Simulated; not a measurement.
# LiH (001) on SrIrO3(001): work function and capacitance, part 4 of 7

Wanted: Δφ, ε and EOT of LiH (001) on SrIrO3(001).

Plane-wave DFT, LDA, built-in PAW (the session's first sound run).

So far. Step 7 (Field on, atoms free, 19 atoms, units 1, field -0.1 V/Å): The dipole is -0.393 e·Å.

## Step 8: Film on the metal, relaxed, 23 atoms, units 2

System of this step: 2 units of LiH (001) on SrIrO3(001). The cell holds 23 atoms: 3 Sr, 9 O, 3 Ir, 4 Li and 4 H. Its edges and angles: a = 4.080 Å, b = 4.080 Å, c = 31.662 Å, α = 90.0°, β = 90.0°, γ = 90.0°. Regions: metal, 15 atoms (3 Sr, 9 O and 3 Ir); film, 8 atoms (4 Li and 4 H). Vacuum lies along c.

The next thickness, treated alike, to see whether the work function has settled and what the added layers screen.

Contents of input.yaml:

```yaml
crystal:
  lattice:
    - [4.0800000039, 0.0, 0.0]
    - [0.0, 4.0800000039, 0.0]
    - [0.0, 0.0, 31.6624718662]
  atoms:
    - { symbol: Sr, position: [0.0, 0.0, 0.2842481799] }
    - { symbol: O, position: [0.5, 0.5, 0.2842481799] }
    - { symbol: Ir, position: [0.5, 0.5, 0.345029738] }
    - { symbol: O, position: [0.0, 0.5, 0.345029738] }
    - { symbol: O, position: [0.5, 0.0, 0.345029738] }
    - { symbol: Sr, position: [0.0, 0.0, 0.4058112961] }
    - { symbol: O, position: [0.5, 0.5, 0.4058112961] }
    - { symbol: Ir, position: [0.5, 0.5, 0.4665928542] }
    - { symbol: O, position: [0.0, 0.5, 0.4665928542] }
    - { symbol: O, position: [0.5, 0.0, 0.4665928542] }
    - { symbol: Sr, position: [0.0, 0.0, 0.5273744123] }
    - { symbol: O, position: [0.5, 0.5, 0.5273744123] }
    - { symbol: Ir, position: [0.5, 0.5, 0.5881559704] }
    - { symbol: O, position: [0.0, 0.5, 0.5881559704] }
    - { symbol: O, position: [0.5, 0.0, 0.5881559704] }
    - { symbol: Li, position: [0.5, 0.0, 0.6513222326] }
    - { symbol: Li, position: [0.0, 0.5, 0.6513222326] }
    - { symbol: H, position: [0.5, 0.5, 0.6513222326] }
    - { symbol: H, position: [0.0, 0.0, 0.6513222326] }
    - { symbol: Li, position: [0.5, 0.5, 0.7157518201] }
    - { symbol: Li, position: [0.0, 0.0, 0.7157518201] }
    - { symbol: H, position: [0.5, 0.0, 0.7157518201] }
    - { symbol: H, position: [0.0, 0.5, 0.7157518201] }
kpoints:
  mp_grid: { grid: [8, 8, 1] }
hamiltonian:
  xc: lda
scf:
  occupations: { method: fermi_dirac, width: 0.1 }
  convergence: { dr2_threshold: 1.0e-09 }
efield:
  axis: 3
  dipole_correction: true
  ramp_position: 0.97
  ramp_width: 0.06
relax:
  f_tol: 0.005
  max_steps: 90
  constraints: [{ sites: [0, 1, 2, 3, 4] }]
output:
  dos: { projected: true, e_range: [-8, 6] }
  bader: true
  write_potential: true
  write_density: true
  volumetric_format: npy
  elf: true
```

Launch:

```
$ dft run input.yaml --threads 4 --pin off --max-ram 12288MiB --backend cpu --events-out ev --progress --plain --runs-dir out
```

Numbers of over 12 decimals in the logs are rounded to 6 here.

Output:

```text
[...]
Crystal: 23 atoms, lattice volume = 527.066 Å³
Basis set: ecut = 420 eV, 10297 PW (Γ)
Bands: 99, of which v1, the nominal top of the filled ones, is band 76 counted from 1 (75 counted from 0)
Symmetry: 8 space group operations
[...]
k-points: 15 of 64
[...]
SCF iter   1: F=—  HF=-51192.635813 eV  |F-HF|=—  |Δ(HF+E_count)|=         —  Δρ=1.48e-2  dr2=3.02e0  ethr=1.77e-3  p=-0.020 e·Å  D=-7.03e-3 V/Å  ΔV_dip=0.22 eV  dr2_dipole=4.16e-1  V_vac-E_F(+/−)=2.24/2.02 eV  ⟨swp⟩=8.9  Hψ=7683  notcnv=0  defer=66
[...]
SCF iter  17: F=-51192.330248 eV  HF=-51192.330248 eV  |F-HF|=8.73e-11  |Δ(HF+E_count)|=  3.64e-11  Δρ=1.77e-7  dr2=2.72e-10  ethr=1.00e-12  p=-0.157 e·Å  D=-5.41e-2 V/Å  ΔV_dip=1.71 eV  dr2_dipole=1.40e-11  V_vac-E_F(+/−)=3.49/1.78 eV  ⟨swp⟩=16.7  Hψ=10932  notcnv=0
SCF 1 converged in 17 iterations: F = -51192.330248 eV  dr2 = 2.72e-10
[...]
relax step   1: F+E_penalty+E_count = -51192.33024836 eV  Δ(F+E_penalty+E_count) = +0.000e0 eV  max|allowed force component| = 2.400e0 eV/Å  Δτ_max = 0.0000 Å  (17 SCF iters, accepted)
[...]
SCF iter   1: F=—  HF=-51193.103166 eV  |F-HF|=—  |Δ(HF+E_count)|=         —  Δρ=1.26e-2  dr2=5.70e0  ethr=3.10e-3  p=-0.157 e·Å  D=-5.41e-2 V/Å  ΔV_dip=1.71 eV  dr2_dipole=1.42e0  V_vac-E_F(+/−)=3.54/1.83 eV  ⟨swp⟩=3.4  Hψ=3117  notcnv=0  defer=134
[...]
SCF iter  16: F=-51192.936660 eV  HF=-51192.936660 eV  |F-HF|=1.75e-10  |Δ(HF+E_count)|=  4.44e-10  Δρ=2.62e-7  dr2=6.35e-10  ethr=1.00e-12  p=-0.158 e·Å  D=-5.41e-2 V/Å  ΔV_dip=1.71 eV  dr2_dipole=4.89e-15  V_vac-E_F(+/−)=3.48/1.77 eV  ⟨swp⟩=14.2  Hψ=9811  notcnv=0
SCF 2 converged in 16 iterations: F = -51192.936660 eV  dr2 = 6.35e-10
relax step   2: F+E_penalty+E_count = -51192.93665972 eV  Δ(F+E_penalty+E_count) = -6.064e-1 eV  max|allowed force component| = 2.213e0 eV/Å  Δτ_max = 0.1949 Å  (16 SCF iters, accepted)
SCF iter   1: F=—  HF=-51193.523857 eV  |F-HF|=—  |Δ(HF+E_count)|=         —  Δρ=2.06e-2  dr2=1.15e1  ethr=3.10e-3  p=-0.158 e·Å  D=-5.41e-2 V/Å  ΔV_dip=1.71 eV  dr2_dipole=3.04e0  V_vac-E_F(+/−)=3.54/1.83 eV  ⟨swp⟩=5.3  Hψ=4679  notcnv=0  defer=101
[...]
SCF iter  17: F=-51193.030962 eV  HF=-51193.030962 eV  |F-HF|=8.44e-10  |Δ(HF+E_count)|=   2.03e-9  Δρ=2.95e-7  dr2=9.19e-10  ethr=1.00e-12  p=-0.179 e·Å  D=-6.13e-2 V/Å  ΔV_dip=1.94 eV  dr2_dipole=1.67e-13  V_vac-E_F(+/−)=3.68/1.74 eV  ⟨swp⟩=14.0  Hψ=10122  notcnv=0
SCF 3 converged in 17 iterations: F = -51193.030962 eV  dr2 = 9.19e-10
relax step   3: F+E_penalty+E_count = -51193.03096170 eV  Δ(F+E_penalty+E_count) = -9.430e-2 eV  max|allowed force component| = 4.369e0 eV/Å  Δτ_max = 0.1947 Å  (17 SCF iters, accepted)
[... from here on, the SCF cycles and remarks between the steps are left out ...]
relax step   4: F+E_penalty+E_count = -51193.37768337 eV  Δ(F+E_penalty+E_count) = -3.467e-1 eV  max|allowed force component| = 1.903e0 eV/Å  Δτ_max = 0.1915 Å  (18 SCF iters, accepted)
relax step   5: F+E_penalty+E_count = -51193.44329612 eV  Δ(F+E_penalty+E_count) = -6.561e-2 eV  max|allowed force component| = 1.007e0 eV/Å  Δτ_max = 0.2000 Å  (14 SCF iters, accepted)
relax step   6: F+E_penalty+E_count = -51193.48712401 eV  Δ(F+E_penalty+E_count) = -4.383e-2 eV  max|allowed force component| = 1.801e-1 eV/Å  Δτ_max = 0.1891 Å  (14 SCF iters, accepted)
relax step   7: F+E_penalty+E_count = -51193.49802534 eV  Δ(F+E_penalty+E_count) = -1.090e-2 eV  max|allowed force component| = 7.658e-2 eV/Å  Δτ_max = 0.0464 Å  (14 SCF iters, accepted)
relax step   8: F+E_penalty+E_count = -51193.49900888 eV  Δ(F+E_penalty+E_count) = -9.835e-4 eV  max|allowed force component| = 2.475e-2 eV/Å  Δτ_max = 0.0250 Å  (15 SCF iters, accepted)
relax step   9: F+E_penalty+E_count = -51193.49932478 eV  Δ(F+E_penalty+E_count) = -3.159e-4 eV  max|allowed force component| = 8.480e-3 eV/Å  Δτ_max = 0.0090 Å  (13 SCF iters, accepted)
relax step  10: F+E_penalty+E_count = -51193.49933920 eV  Δ(F+E_penalty+E_count) = -1.442e-5 eV  max|allowed force component| = 6.934e-3 eV/Å  Δτ_max = 0.0012 Å  (9 SCF iters, accepted)
relax step  11: F+E_penalty+E_count = -51193.49933867 eV  Δ(F+E_penalty+E_count) = +5.278e-7 eV  max|allowed force component| = 1.047e-2 eV/Å  Δτ_max = 0.0012 Å  (8 SCF iters, rejected (line search))
SCF iter   1: F=—  HF=-51193.498539 eV  |F-HF|=—  |Δ(HF+E_count)|=         —  Δρ=2.75e-5  dr2=1.51e-5  ethr=1.41e-7  p=-0.168 e·Å  D=-5.78e-2 V/Å  ΔV_dip=1.83 eV  dr2_dipole=4.73e-6  V_vac-E_F(+/−)=3.56/1.73 eV  ⟨swp⟩=2.0  Hψ=1989  notcnv=0
[...]
SCF iter   8: F=-51193.499341 eV  HF=-51193.499341 eV  |F-HF|=2.18e-11  |Δ(HF+E_count)|=  3.86e-10  Δρ=1.86e-7  dr2=2.91e-10  ethr=1.00e-12  p=-0.168 e·Å  D=-5.78e-2 V/Å  ΔV_dip=1.83 eV  dr2_dipole=2.39e-12  V_vac-E_F(+/−)=3.56/1.73 eV  ⟨swp⟩=8.7  Hψ=8258  notcnv=0
SCF 12 converged in 8 iterations: F = -51193.499341 eV  dr2 = 2.91e-10
relax step  12: F+E_penalty+E_count = -51193.49934071 eV  Δ(F+E_penalty+E_count) = -1.504e-6 eV  max|allowed force component| = 2.077e-3 eV/Å  Δτ_max = 0.0004 Å  (8 SCF iters, accepted)
[...]
SCF converged after 8 iterations
Free energy (F): -51193.499341 eV
[...]
Internal energy: -51193.108272 eV  (E = F + TS)
E sigma→0 (E₀):  -51193.303807 eV
Entropy (-TS):   -0.391068 eV (-17.003 meV/atom)
Fermi energy:    3.280043 eV
Dipole field:    D = -0.057814 V/Å  (p = -0.168397 e·Å, saw-weighted, corrected)
Work function:   Φ+ = 3.5643 eV   Φ− = 1.7337 eV
[...]
--- Forces (eV/Å), atoms counted from 1 ---
  atom   1  Sr     0.00000000     0.00000000     2.22782742
  atom   2  O     -0.00000000     0.00000000    -1.01225841
  atom   3  Ir    -0.00000000     0.00000000    -0.16604949
  atom   4  O     -0.00000000     0.00000000    -0.52454715
  atom   5  O     -0.00000000     0.00000000    -0.52454715
  atom   6  Sr    -0.00000000     0.00000000    -0.00005165
  atom   7  O      0.00000000     0.00000000     0.00016786
  atom   8  Ir    -0.00000000     0.00000000    -0.00011774
  atom   9  O     -0.00000000    -0.00000000    -0.00004602
  atom  10  O      0.00000000     0.00000000    -0.00004602
  atom  11  Sr     0.00000000    -0.00000000     0.00017160
  atom  12  O     -0.00000000     0.00000000    -0.00164499
  atom  13  Ir     0.00000000     0.00000000     0.00207670
  atom  14  O     -0.00000000     0.00000000    -0.00102301
  atom  15  O      0.00000000     0.00000000    -0.00102301
  atom  16  Li     0.00000000     0.00000000     0.00020503
  atom  17  Li    -0.00000000    -0.00000000     0.00020503
  atom  18  H      0.00000000    -0.00000000     0.00110032
  atom  19  H     -0.00000000    -0.00000000    -0.00013589
  atom  20  Li    -0.00000000    -0.00000000    -0.00022331
  atom  21  Li     0.00000000    -0.00000000     0.00031352
  atom  22  H     -0.00000000     0.00000000     0.00000188
  atom  23  H      0.00000000    -0.00000000     0.00000188
  max |Σ_I F_I| component: 3.57e-4 eV/Å
--- Band table (eV; the first three rows and the last of 15) ---
  k-point 0: bands = [... 72 lower, 2.2015, 2.2015, 2.6303, 2.6425, 2.7520, 3.2607, 3.2607, 3.3118, ... 19 higher]
  k-point 1: bands = [... 72 lower, 2.1487, 2.1903, 2.4113, 3.0822, 3.1231, 3.2516, 3.2792, 3.6011, ... 19 higher]
  k-point 2: bands = [... 72 lower, 2.1523, 2.2948, 2.3366, 3.1942, 3.2322, 3.3686, 3.5596, 3.9468, ... 19 higher]
  k-point 14: bands = [... 72 lower, 3.4007, 3.5876, 3.7112, 3.7112, 3.7677, 5.0235, 6.3398, 6.3398, ... 19 higher]
--- Relaxed structure (12 steps of the walk, 11 accepted, 0 SCFs on fresh bases) ---
  F+E_penalty+E_count = -51193.49934071 eV   max|allowed force component| = 2.077e-3 eV/Å
  atoms:
    - { symbol: Sr, position: [0.0, 0.0, 0.284248] }
    - { symbol: O, position: [0.5, 0.5, 0.284248] }
    - { symbol: Ir, position: [0.5, 0.5, 0.345030] }
    - { symbol: O, position: [0.0, 0.5, 0.345030] }
    - { symbol: O, position: [0.5, 0.0, 0.345030] }
    - { symbol: Sr, position: [1.0071327233366882e-18, 0.0, 0.406479] }
    - { symbol: O, position: [0.5, 0.5, 0.405022] }
    - { symbol: Ir, position: [0.5, 0.5, 0.464352] }
    - { symbol: O, position: [-8.966921334467225e-18, 0.5, 0.460646] }
    - { symbol: O, position: [0.5, 0, 0.460646] }
    - { symbol: Sr, position: [2.431206314243407e-18, 0.0, 0.528987] }
    - { symbol: O, position: [0.5, 0.5, 0.523283] }
    - { symbol: Ir, position: [0.5, 0.5, 0.587285] }
    - { symbol: O, position: [-1.6796145736074177e-17, 0.5, 0.577016] }
    - { symbol: O, position: [0.5, 0.0, 0.577016] }
    - { symbol: Li, position: [0.5, 0.0, 0.637899] }
    - { symbol: Li, position: [-2.023882685562732e-17, 0.5, 0.637899] }
    - { symbol: H, position: [0.5, 0.5, 0.638369] }
    - { symbol: H, position: [-7.919208904544135e-18, 0, 0.646070] }
    - { symbol: Li, position: [0.5, 0.5, 0.707492] }
    - { symbol: Li, position: [-2.2298668161080174e-17, 0.0, 0.700963] }
    - { symbol: H, position: [0.5, 0.0, 0.703833] }
    - { symbol: H, position: [-1.7970634575941746e-17, 0.5, 0.703833] }
--- Bader charges: 23 sites ---
  site symbol  charge [e]  shift [e]
     0     Sr      1.5472     0.0000
     1      O     -1.2374     0.0006
     2     Ir      1.6818     0.0019
     3      O     -1.1166     0.0017
     4      O     -1.1166     0.0017
     5     Sr      1.5894     0.0000
     6      O     -0.9992     0.0026
     7     Ir      1.7634     0.0001
     8      O     -1.0935     0.0017
     9      O     -1.0935     0.0017
    10     Sr      1.5950     0.0001
    11      O     -1.0102     0.0012
    12     Ir      1.1056     0.0060
    13      O     -1.0811     0.0017
    14      O     -1.0811     0.0017
    15     Li      0.8431     0.0011
    16     Li      0.8431     0.0011
    17      H     -0.3637     0.0004
    18      H     -0.7753     0.0008
    19     Li      0.8611     0.0008
    20     Li      0.8367     0.0010
    21      H     -0.8491     0.0008
    22      H     -0.8491     0.0008
  estimated error of the sums over rays = 5.1e-4 e
```

It took 6.6 min on 4 threads of Arm Neoverse V1, shared host; peak memory 1.8 GiB; 26 min of CPU time.

The steps of the relaxation:

| step | energy less that of the first step (eV) | largest force component (eV/Å) |
| --- | --- | --- |
| 1 | 0.0000 | 2.4002 |
| 2 | -0.6064 | 2.2132 |
| 3 | -0.7007 | 4.3692 |
| 4 | -1.0474 | 1.9035 |
| 5 | -1.1130 | 1.0065 |
| 6 | -1.1569 | 0.1801 |
| 7 | -1.1678 | 0.0766 |
| 8 | -1.1688 | 0.0247 |
| 9 | -1.1691 | 0.0085 |
| 10 | -1.1691 | 0.0069 |
| 11 | -1.1691 | 0.0105 |
| 12 | -1.1691 | 0.0021 |

Relaxation step 11 was tried and not accepted.

The run keeps the 8 symmetry operations that it works with, so distortions that break them were not tested.

The atoms that moved most (Å):

```csv
atom,dx,dy,dz,length
Li21,0.000,0.000,-0.468,0.468
Li17,0.000,0.000,-0.425,0.425
Li16,0.000,0.000,-0.425,0.425
H18,0.000,0.000,-0.410,0.410
H23,0.000,0.000,-0.377,0.377
H22,0.000,0.000,-0.377,0.377
O15,0.000,0.000,-0.353,0.353
O14,0.000,0.000,-0.353,0.353
```

Numbers from this step:

| Property | Result |
| --- | --- |
| energy at zero smearing | -51193.3038 eV |
| work function, upper face | 3.564 eV |
| work function, lower face | 1.734 eV |
| dipole along the normal | -0.1684 e·Å |
| step between the vacuum levels | 1.831 eV |

The density of states has structure finer than the step of the table below, so its rows give means over 0.5 eV, whole bins alone (the curve runs from -8 to 2 eV). Peaks (eV: height): -3.47: 27.9, -3.37: 25.7, -2.91: 23.5, -2.84: 17.2, -2.21: 28.1, -1.51: 18.1, -0.07: 27.8.

The density of states by energy, zero at the Fermi level; means over each step:

energy (eV), density of states (states/eV a cell) and a bar from the least value:
```
     -7.5        6.3 ########
     -7.0        9.1 ################
     -6.5        8.3 #############
     -6.0        9.7 #################
     -5.5       11.3 ######################
     -5.0        9.2 ################
     -4.5        6.8 #########
     -4.0        6.5 ########
     -3.5       14.3 ##############################
     -3.0       13.5 ############################
     -2.5       11.2 #####################
     -2.0        9.9 ##################
     -1.5        5.2 #####
     -1.0        8.8 ###############
     -0.5        8.7 ##############
      0.0       11.5 ######################
      0.5        4.2 ##
      1.0        3.5 
      1.5        3.8 #
```

Projected DOS per atom over height of the atomic layer and energy from the Fermi level. Layers: SrO IrO2 SrO IrO2 SrO IrO2 Li2H2 Li2H2 from below.

Ten even steps from '_' (0.00 states/eV) to '@' (1.22 states/eV), each cell a mean:
```
::..__..__::____
....__..__::____
..::__::__::____
..--..==..::____
::%%++@@====____
__%%__**..**____
--**__==--##__..
__..__::__++::..
__..__--..==....
++++::##==%%__..
%%%%::@@--**__--
--%%==##--##__::
==--++--::**..::
++::::::..==__..
++--..--..++____
--++__**::%%____
::@@__##--++::__
..##..++==**..__
__++==**::==____
__**++++::**____
__::====::**..__
__++__++__::____
```
Columns: height of the atomic layer (Å) from 9 to 22.3 (not evenly spaced); rows upwards: energy from the Fermi level (eV) from -7.95 to 1.95.

Electrostatic potential energy in the ca plane at fractional y = 0.500, with atoms of O and Ir and Li and H within 0.2 Å of it. With pseudopotentials it is smooth inside the atoms' cores, unlike the true potential.

Ten even steps from '0' (-58 eV) to '9' (7 eV), each cell a mean:
```
99999999999999999999999732599999973259999997
99999999999999999999999976899999997689999999
99999999999999999999999877899999987778999999
99999999999999999997798521479768863136887898
99999999999999999962367200157324730003742477
99999999999999999951256100046213620003631376
99999999999999999984577400268546851015864587
99999999999999999999999754689999985458999999
99999999999999999999999988899999998889999999
99999999999999999999999854799999985479999998
99999999999999999999999621499999962149999997
```
Columns run along c (16.0 Å, from fractional 0.06 to 0.57 of the cell; values clipped at the 3rd and 97th percentile), rows up along a (4.1 Å). Atoms in or near the plane, at fractional coordinates: O at (0.28, 0.50), Ir at (0.35, 0.50), O at (0.35, 0.00), O at (0.41, 0.50), Ir at (0.46, 0.50), O at (0.46, 0.00), O at (0.52, 0.50).

Valence density in the ca plane at fractional y = 0.500, with atoms of O and Ir and Li and H within 0.2 Å of it. It is the smooth field of the valence electrons, not physical close to the nuclei.

Values in e/Å³, 6 rows by 16 columns, each cell a mean:
```
0.0 0.0 0.0 0.0 0.0 0.0 0.0 0.0 0.1 1.5 2.0 0.1 0.2 2.5 0.9 0.1
0.0 0.0 0.0 0.0 0.0 0.0 0.0 0.3 0.4 0.8 1.0 0.4 0.4 1.1 0.7 0.4
0.0 0.0 0.0 0.0 0.0 0.0 0.0 1.8 3.4 4.2 5.2 2.8 2.7 5.6 3.7 3.9
0.0 0.0 0.0 0.0 0.0 0.0 0.0 1.2 2.4 3.2 4.0 2.0 1.9 4.4 2.9 2.7
0.0 0.0 0.0 0.0 0.0 0.0 0.0 0.1 0.2 0.6 0.7 0.2 0.2 0.8 0.5 0.2
0.0 0.0 0.0 0.0 0.0 0.0 0.0 0.0 0.1 2.2 2.9 0.1 0.2 3.8 1.3 0.1
```
Columns run along c (16.0 Å, from fractional 0.03 to 0.54 of the cell), rows up along a (4.1 Å). Atoms in or near the plane, at fractional coordinates: O at (0.28, 0.50), Ir at (0.35, 0.50), O at (0.35, 0.00), O at (0.41, 0.50), Ir at (0.46, 0.50), O at (0.46, 0.00), O at (0.52, 0.50).

ELF in the ca plane at fractional y = 0.500, with atoms of O and Ir and Li and H within 0.2 Å of it. It is the smooth field of the valence electrons, not physical close to the nuclei.

Ten even steps from '0' (0.01 × 1e-1) to '9' (9.92 × 1e-1), each cell a mean:
```
00000000000001577676200047757730003775772288
00000000112210146653100014666310001356642010
00000000246642112221134311222112541122222332
00000001357875234442378732444326875135454478
00000001368667346563576753656437677246564599
00000001368557345463574653646437467246463599
00000001368876346553477743656437776246564589
00000001257763122222256521223224763123233455
00000000134421124432012112443211210134422100
00000000001100367775100036777520002677762044
00000000000001586477300158647740005874672399
```
Columns run along c (16.0 Å, from fractional 0.15 to 0.66 of the cell), rows up along a (4.1 Å). Atoms in or near the plane, at fractional coordinates: O at (0.28, 0.50), Ir at (0.35, 0.50), O at (0.35, 0.00), O at (0.41, 0.50), Ir at (0.46, 0.50), O at (0.46, 0.00), O at (0.52, 0.50), Ir at (0.59, 0.50), O at (0.58, 0.00), Li at (0.64, 0.00), H at (0.64, 0.50).

The relaxation took 12 steps and lowered the energy by 1.2 eV; the largest force on the free atoms ends at 0.0021 eV/Å.

The work function is now 3.56 eV, -1.79 eV from the bare metal.

## Step 9: Atoms held, 23 atoms, units 2, field 0.1 V/Å

Contents of input.yaml:

```yaml
crystal:
  lattice:
    - [4.0800000039, 0.0, 0.0]
    - [0.0, 4.0800000039, 0.0]
    - [0.0, 0.0, 31.6624718662]
  atoms:
    - { symbol: Sr, position: [0.0, 0.0, 0.2842481799] }
    - { symbol: O, position: [0.5, 0.5, 0.2842481799] }
    - { symbol: Ir, position: [0.5, 0.5, 0.345029738] }
    - { symbol: O, position: [0.0, 0.5, 0.345029738] }
    - { symbol: O, position: [0.5, 0.0, 0.345029738] }
    - { symbol: Sr, position: [0.0, 0.0, 0.4064792612] }
    - { symbol: O, position: [0.5, 0.5, 0.4050221559] }
    - { symbol: Ir, position: [0.5, 0.5, 0.4643524551] }
    - { symbol: O, position: [0.0, 0.5, 0.4606456832] }
    - { symbol: O, position: [0.5, 0.0, 0.4606456832] }
    - { symbol: Sr, position: [0.0, 0.0, 0.5289868721] }
    - { symbol: O, position: [0.5, 0.5, 0.5232828863] }
    - { symbol: Ir, position: [0.5, 0.5, 0.5872849018] }
    - { symbol: O, position: [0.0, 0.5, 0.5770161881] }
    - { symbol: O, position: [0.5, 0.0, 0.5770161881] }
    - { symbol: Li, position: [0.5, 0.0, 0.6378991457] }
    - { symbol: Li, position: [0.0, 0.5, 0.6378991457] }
    - { symbol: H, position: [0.5, 0.5, 0.6383688788] }
    - { symbol: H, position: [0.0, 0.0, 0.6460699405] }
    - { symbol: Li, position: [0.5, 0.5, 0.7074919904] }
    - { symbol: Li, position: [0.0, 0.0, 0.7009625755] }
    - { symbol: H, position: [0.5, 0.0, 0.7038330764] }
    - { symbol: H, position: [0.0, 0.5, 0.7038330764] }
kpoints:
  mp_grid: { grid: [8, 8, 1] }
hamiltonian:
  xc: lda
scf:
  occupations: { method: fermi_dirac, width: 0.1 }
  convergence: { dr2_threshold: 1.0e-10 }
efield:
  axis: 3
  dipole_correction: true
  ramp_position: 0.97
  ramp_width: 0.06
  amplitude: 0.1
output:
  write_potential: true
  write_density: true
  volumetric_format: npy
```

Output:

```text
[...]
Crystal: 23 atoms, lattice volume = 527.066 Å³
Basis set: ecut = 420 eV, 10297 PW (Γ)
Bands: 99, of which v1, the nominal top of the filled ones, is band 76 counted from 1 (75 counted from 0)
Symmetry: 8 space group operations
[...]
k-points: 15 of 64
[...]
k-point 0: bands = [... 72 lower, 2.1108, 2.1108, 2.5354, 2.5474, 2.7382, 3.1673, 3.1673, 3.2221, ... 19 higher]
  k-point 1: bands = [... 72 lower, 2.0644, 2.0995, 2.3962, 2.9866, 3.0286, 3.1581, 3.1845, 3.4321, ... 19 higher]
  k-point 2: bands = [... 72 lower, 2.0612, 2.2040, 2.2483, 3.0999, 3.1386, 3.2742, 3.4645, 3.8531, ... 19 higher]
  k-point 14: bands = [... 72 lower, 3.3064, 3.4937, 3.6173, 3.6173, 3.6763, 4.9491, 6.2420, 6.2420, ... 19 higher]
[key lines of the parts left out:]
SCF converged after 24 iterations
Free energy (F): -51193.490447 eV
Fermi energy:    3.185707 eV
Dipole field:    D = -0.002789 V/Å  (p = -0.008124 e·Å, saw-weighted, corrected)
```

Elapsed: 70 s, on 4 threads; peak memory 1.8 GiB; 4.6 min of CPU time.

The dipole is -0.00812 e·Å.

(Continued in part 5 of 7.)

[Logs are printed without paths, hosts, clocks, repeated set-up lines and the standing remarks that a program may print on its own settings, such as how far it seeks lower states.]

[Hosts, paths, dates, database ids (printed as entryN), source tags and the programs' standing remarks are cut or masked in the printed files.]

[Maps of the electrostatic potential energy from the program leave out the sawtooth potential of an applied field or a dipole correction, so their vacuum need not be flat; planar profiles and work functions include it.]
